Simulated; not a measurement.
# Simulated STM of Mo(310), part 3 of 3

What would an STM show on Mo(310) at several biases?

Plane-wave DFT, LDA, built-in PAW (the session's first sound run).

So far, work function, upper face (eV): step 2 (relaxation) 4.26; step 3 (band densities for the images) 4.24.

## (4) A changed input

Level of this step: plane-wave DFT, LDA, built-in PAW; Tersoff-Hamann images.

A run with a changed input: it repeats the earlier run that gave the images with kpoints.mp_grid.grid from [20, 12, 1] to [5, 3, 1]; its output block differs too.

The input, input.yaml:

```yaml
crystal:
  lattice:
    - [3.15, 0.0, 0.0]
    - [-1.575, 4.98058731, 0.0]
    - [0.0, 0.0, 25.9650571666]
  atoms:
    - { symbol: Mo, position: [0.9, 0.8, 0.3273630382] }
    - { symbol: Mo, position: [0.2, 0.4, 0.3657268075] }
    - { symbol: Mo, position: [0.5, 0.0, 0.4040905768] }
    - { symbol: Mo, position: [0.7981412003, 0.596217592, 0.4382956279] }
    - { symbol: Mo, position: [0.097110914, 0.1941551431, 0.4775089823] }
    - { symbol: Mo, position: [0.398470226, 0.7959846452, 0.515584925] }
    - { symbol: Mo, position: [0.6994667453, 0.3986794417, 0.5509766746] }
    - { symbol: Mo, position: [-0.003743537, -0.0077759507, 0.5910444352] }
    - { symbol: Mo, position: [0.2933654615, 0.5862664624, 0.627564636] }
    - { symbol: Mo, position: [0.6085913697, 0.2173289219, 0.6559527057] }
kpoints:
  mp_grid: { grid: [5, 3, 1] }
hamiltonian:
  xc: lda
scf:
  occupations: { method: fermi_dirac, width: 0.05 }
  convergence: { dr2_threshold: 1.0e-09 }
  n_extra_bands: 22
efield:
  axis: 3
  dipole_correction: true
  ramp_position: 0.97
  ramp_width: 0.06
output:
  band_densities: [{ e_range: [-0.5, 0] }, { e_range: [0, 0.5] }]
  write_potential: true
  write_density: true
  volumetric_format: npy
```

On the command line:

```sh
$ dft run input.yaml --threads 4 --pin off --max-ram 6144MiB --backend cpu --events-out ev --progress --plain --runs-dir out
```

Numbers of over 12 decimals in the logs are rounded to 6 here.

Output:

```text
[...]
Crystal: 10 atoms, lattice volume = 407.362 Å³
Basis set: ecut = 420 eV, 7999 PW (Γ)
Bands: 92, of which v1, the nominal top of the filled ones, is band 70 counted from 1 (69 counted from 0)
Symmetry: 1 space group operations
[...]
k-points: 8 of 15 (time reversal used)
[...]
SCF iter   1: F=—  HF=-48421.111168 eV  |F-HF|=—  |Δ(HF+E_count)|=         —  Δρ=6.91e-3  dr2=8.22e-1  ethr=1.77e-3  p=0.005 e·Å  D=2.07e-3 V/Å  ΔV_dip=-0.05 eV  dr2_dipole=1.91e-1  V_vac-E_F(+/−)=4.00/4.05 eV  ⟨swp⟩=8.1  Hψ=3320  notcnv=0  defer=17
[...]
SCF iter  11: F=-48421.078714 eV  HF=-48421.078714 eV  |F-HF|=3.64e-11  |Δ(HF+E_count)|=  7.28e-11  Δρ=2.44e-7  dr2=6.94e-10  ethr=1.00e-12  p=-0.015 e·Å  D=-6.45e-3 V/Å  ΔV_dip=0.17 eV  dr2_dipole=9.71e-12  V_vac-E_F(+/−)=4.23/4.06 eV  ⟨swp⟩=11.8  Hψ=2269  notcnv=0
SCF 1 converged in 11 iterations: F = -48421.078714 eV  dr2 = 6.94e-10
[...]
SCF converged after 11 iterations
Free energy (F): -48421.078714 eV
[...]
Internal energy: -48420.999560 eV  (E = F + TS)
E sigma→0 (E₀):  -48421.039137 eV
Entropy (-TS):   -0.079153 eV (-7.915 meV/atom)
Fermi energy:    5.497087 eV
Dipole field:    D = -0.006458 V/Å  (p = -0.014538 e·Å, saw-weighted, corrected)
Work function:   Φ+ = 4.2315 eV   Φ− = 4.0638 eV
[...]
--- Band table (eV; the first three rows and the last of 8) ---
  k-point 0: bands = [... 66 lower, 4.4974, 4.8449, 5.1053, 5.1945, 5.2363, 5.4475, 5.5980, 5.7232, ... 18 higher]
  k-point 1: bands = [... 66 lower, 4.8347, 4.9008, 5.2183, 5.3598, 5.3962, 5.7863, 5.9565, 5.9824, ... 18 higher]
  k-point 2: bands = [... 66 lower, 4.3575, 4.6804, 4.8409, 5.0597, 5.4729, 5.5743, 5.6887, 5.8066, ... 18 higher]
  k-point 7: bands = [... 66 lower, 4.5570, 4.7335, 5.1682, 5.5138, 5.6108, 5.9289, 6.0446, 6.2660, ... 18 higher]
--- Band densities, each state counted as filled ---
  window                                       electrons  max residual (eV)  cut levels
  e_range: [-0.5, 0]                            4.000000             4.2e-6           0
  e_range: [0, 0.5]                             5.600000             2.7e-4           0
```

Wall time 14 s (4 threads of Arm Neoverse V1, shared host); peak memory 1 GiB.

| quantity | this run | earlier run | difference |
| --- | --- | --- | --- |
| work function, upper face (eV) | 4.231 | 4.241 | -0.0098 |
| work function, lower face (eV) | 4.064 | 4.142 | -0.079 |
| dipole along the normal (e·Å) | -0.01454 | -0.008567 | -0.0060 |
| decay constant at -0.5 V (Å⁻¹) | 1.104 | 1.125 | -0.022 |
| corrugation at -0.5 V, setpoint from 3 Å (Å) | 0.3390 | 0.4638 | -0.12 |
| decay constant at +0.5 V (Å⁻¹) | 1.054 | 1.035 | 0.018 |
| corrugation at +0.5 V, setpoint from 3 Å (Å) | 0.3813 | 0.4676 | -0.086 |

What moves beyond 0.01 in its unit (for the dipole 0.5 % and 5e-5 e·Å, for corrugations under 0.1 Å a tenth of their size): dipole along the normal (-0.00597 e·Å), corrugation at -0.5 V, setpoint from 3 Å (-0.125 Å), corrugation at +0.5 V, setpoint from 3 Å (-0.0863 Å), work function, lower face (-0.0787 eV) and decay constant at -0.5 V (-0.0217 Å⁻¹), among others.

The change shows in the results, which are not taken further.

## (5) A changed input

Another changed input: it repeats the earlier run that gave the images with efield.ramp_width from 0.06 to 0.04, efield.dipole_correction from true to false and efield.amplitude to 0.1; its output block differs too.

input.yaml, as its differences from that of step 4:

```diff
@@ -17,3 +17,3 @@
 kpoints:
-  mp_grid: { grid: [5, 3, 1] }
+  mp_grid: { grid: [20, 12, 1] }
 hamiltonian:
@@ -26,5 +26,6 @@
   axis: 3
-  dipole_correction: true
+  dipole_correction: false
   ramp_position: 0.97
-  ramp_width: 0.06
+  ramp_width: 0.04
+  amplitude: 0.1
 output:
```

Output:

```text
[...]
Crystal: 10 atoms, lattice volume = 407.362 Å³
Basis set: ecut = 420 eV, 7999 PW (Γ)
Bands: 92, of which v1, the nominal top of the filled ones, is band 70 counted from 1 (69 counted from 0)
Symmetry: 1 space group operations
[...]
k-points: 122 of 240 (time reversal used)
[...]
SCF iter   1: F=—  HF=-48421.765101 eV  |F-HF|=—  |Δ(HF+E_count)|=         —  Δρ=1.96e-2  dr2=5.09e1  ethr=1.77e-3  p=0.004 e·Å  V_vac-E_F(+/−)=5.30/2.88 eV  ⟨swp⟩=8.0  Hψ=50994  notcnv=0  defer=247
[...]
SCF iter  12: F=-48421.199000 eV  HF=-48421.199000 eV  |F-HF|=2.91e-11  |Δ(HF+E_count)|=   3.13e-9  Δρ=1.96e-7  dr2=4.74e-10  ethr=1.00e-12  p=0.181 e·Å  V_vac-E_F(+/−)=5.28/2.99 eV  ⟨swp⟩=12.5  Hψ=34886  notcnv=0
SCF 1 converged in 12 iterations: F = -48421.199000 eV  dr2 = 4.74e-10
[...]
SCF converged after 12 iterations
Free energy (F): -48421.199000 eV
[...]
Internal energy: -48421.130799 eV  (E = F + TS)
E sigma→0 (E₀):  -48421.164900 eV
Entropy (-TS):   -0.068201 eV (-6.820 meV/atom)
Fermi energy:    5.448242 eV
Dipole field:    D = 0.080443 V/Å  (p = 0.181096 e·Å, saw-weighted)
Work function:   not extracted (applied field tilts the vacuum); planar V_es + V_field profile in the machine report
[...]
--- Band table (eV; the first three rows and the last of 122) ---
  k-point 0: bands = [... 66 lower, 4.4934, 4.8425, 5.1044, 5.1826, 5.2245, 5.4309, 5.5898, 5.7177, ... 18 higher]
  k-point 1: bands = [... 66 lower, 4.5559, 4.8441, 5.0202, 5.1591, 5.2646, 5.3824, 5.6297, 5.7564, ... 18 higher]
  k-point 2: bands = [... 66 lower, 4.6580, 4.8096, 4.9071, 5.0951, 5.4119, 5.4583, 5.6514, 5.7436, ... 18 higher]
  k-point 121: bands = [... 66 lower, 4.7980, 5.0766, 5.3504, 5.7927, 5.9882, 6.0428, 6.5129, 6.6162, ... 18 higher]
--- Band densities, each state counted as filled ---
  window                                       electrons  max residual (eV)  cut levels
  e_range: [-0.5, 0]                            3.916667             5.1e-6           0
  e_range: [0, 0.5]                             4.908333             1.7e-4           0
```

Run time: 3.7 min. Hardware: 4 threads; peak memory 4.3 GiB.

| quantity | this run | earlier run | difference |
| --- | --- | --- | --- |
| dipole along the normal (e·Å) | 0.1811 | -0.008567 | 0.19 |
| decay constant at -0.5 V (Å⁻¹) | 1.191 | 1.125 | 0.065 |
| corrugation at -0.5 V, setpoint from 3 Å (Å) | 0.4384 | 0.4638 | -0.025 |
| decay constant at +0.5 V (Å⁻¹) | 1.103 | 1.035 | 0.067 |
| corrugation at +0.5 V, setpoint from 3 Å (Å) | 0.4408 | 0.4676 | -0.027 |

The applied field differs between the two, so the dipoles differ in any case.

With the dipole correction off, the periodic images add a field of their own to the typed one.

Besides the dipole, what moves beyond 0.01 in its unit (for the dipole 0.5 % and 5e-5 e·Å, for corrugations under 0.1 Å a tenth of their size): decay constant at +0.5 V (+0.0672 Å⁻¹), decay constant at -0.5 V (+0.0654 Å⁻¹), corrugation at +0.5 V, setpoint from 3 Å (-0.0268 Å) and corrugation at -0.5 V, setpoint from 3 Å (-0.0253 Å).

These numbers are not those of the isolated slab.

## (6) Summary of results

| Quantity | Value |
| --- | --- |
| work function | 4.24 eV |
| filled states, sample bias -0.1 V, setpoint the mean density at 3 Å | corrugation 0.54 Å, highest 1.6 Å off the nearest upper atom (Mo) |
| filled states, sample bias -0.1 V, setpoint the mean density at 5 Å | corrugation 0.26 Å, highest 1.6 Å off the nearest upper atom (Mo) |
| filled states, sample bias -0.5 V, setpoint the mean density at 3 Å | corrugation 0.46 Å, highest 1.6 Å off the nearest upper atom (Mo) |
| filled states, sample bias -0.5 V, setpoint the mean density at 5 Å | corrugation 0.21 Å, highest 1.3 Å off the nearest upper atom (Mo) |
| filled states, sample bias -1 V, setpoint the mean density at 3 Å | corrugation 0.37 Å, highest 1.3 Å off the nearest upper atom (Mo) |
| filled states, sample bias -1 V, setpoint the mean density at 5 Å | corrugation 0.16 Å, highest 1.1 Å off the nearest upper atom (Mo) |
| empty states, sample bias +0.1 V, setpoint the mean density at 3 Å | corrugation 0.53 Å, highest over Mo |
| empty states, sample bias +0.1 V, setpoint the mean density at 5 Å | corrugation 0.18 Å, highest over Mo |
| empty states, sample bias +0.5 V, setpoint the mean density at 3 Å | corrugation 0.47 Å, highest over Mo |
| empty states, sample bias +0.5 V, setpoint the mean density at 5 Å | corrugation 0.17 Å, highest over Mo |
| empty states, sample bias +1 V, setpoint the mean density at 3 Å | corrugation 0.74 Å, highest over Mo |
| empty states, sample bias +1 V, setpoint the mean density at 5 Å | corrugation 0.31 Å, highest over Mo |

What this shows: The bright spots lie over a site between the upper atoms in the filled states and over Mo in the empty states, with corrugations from 0.16 to 0.74 Å. Between 3 and 5 Å the density falls as exp(−2κz) with κ from 1.02 to 1.15 Å⁻¹, so the current drops by a factor of 7.8 to 9.9 per ångström. On this stepped face the corrugation is mostly the profile of the step. Windows of 0.1 eV or less hold few states of the mesh, so their images are sensitive to sampling. The Tersoff-Hamann model takes an s-wave tip and leaves out forces between tip and sample. The in-plane cell was held at the value typed in, not relaxed. Spin-orbit coupling is left out, which matters for the bands of elements this heavy.

[Logs are printed without paths, hosts, clocks, repeated set-up lines and the standing remarks that a program may print on its own settings, such as how far it seeks lower states.]

[Hosts, paths, dates, database ids (printed as entryN), source tags and the programs' standing remarks are cut or masked in the printed files.]
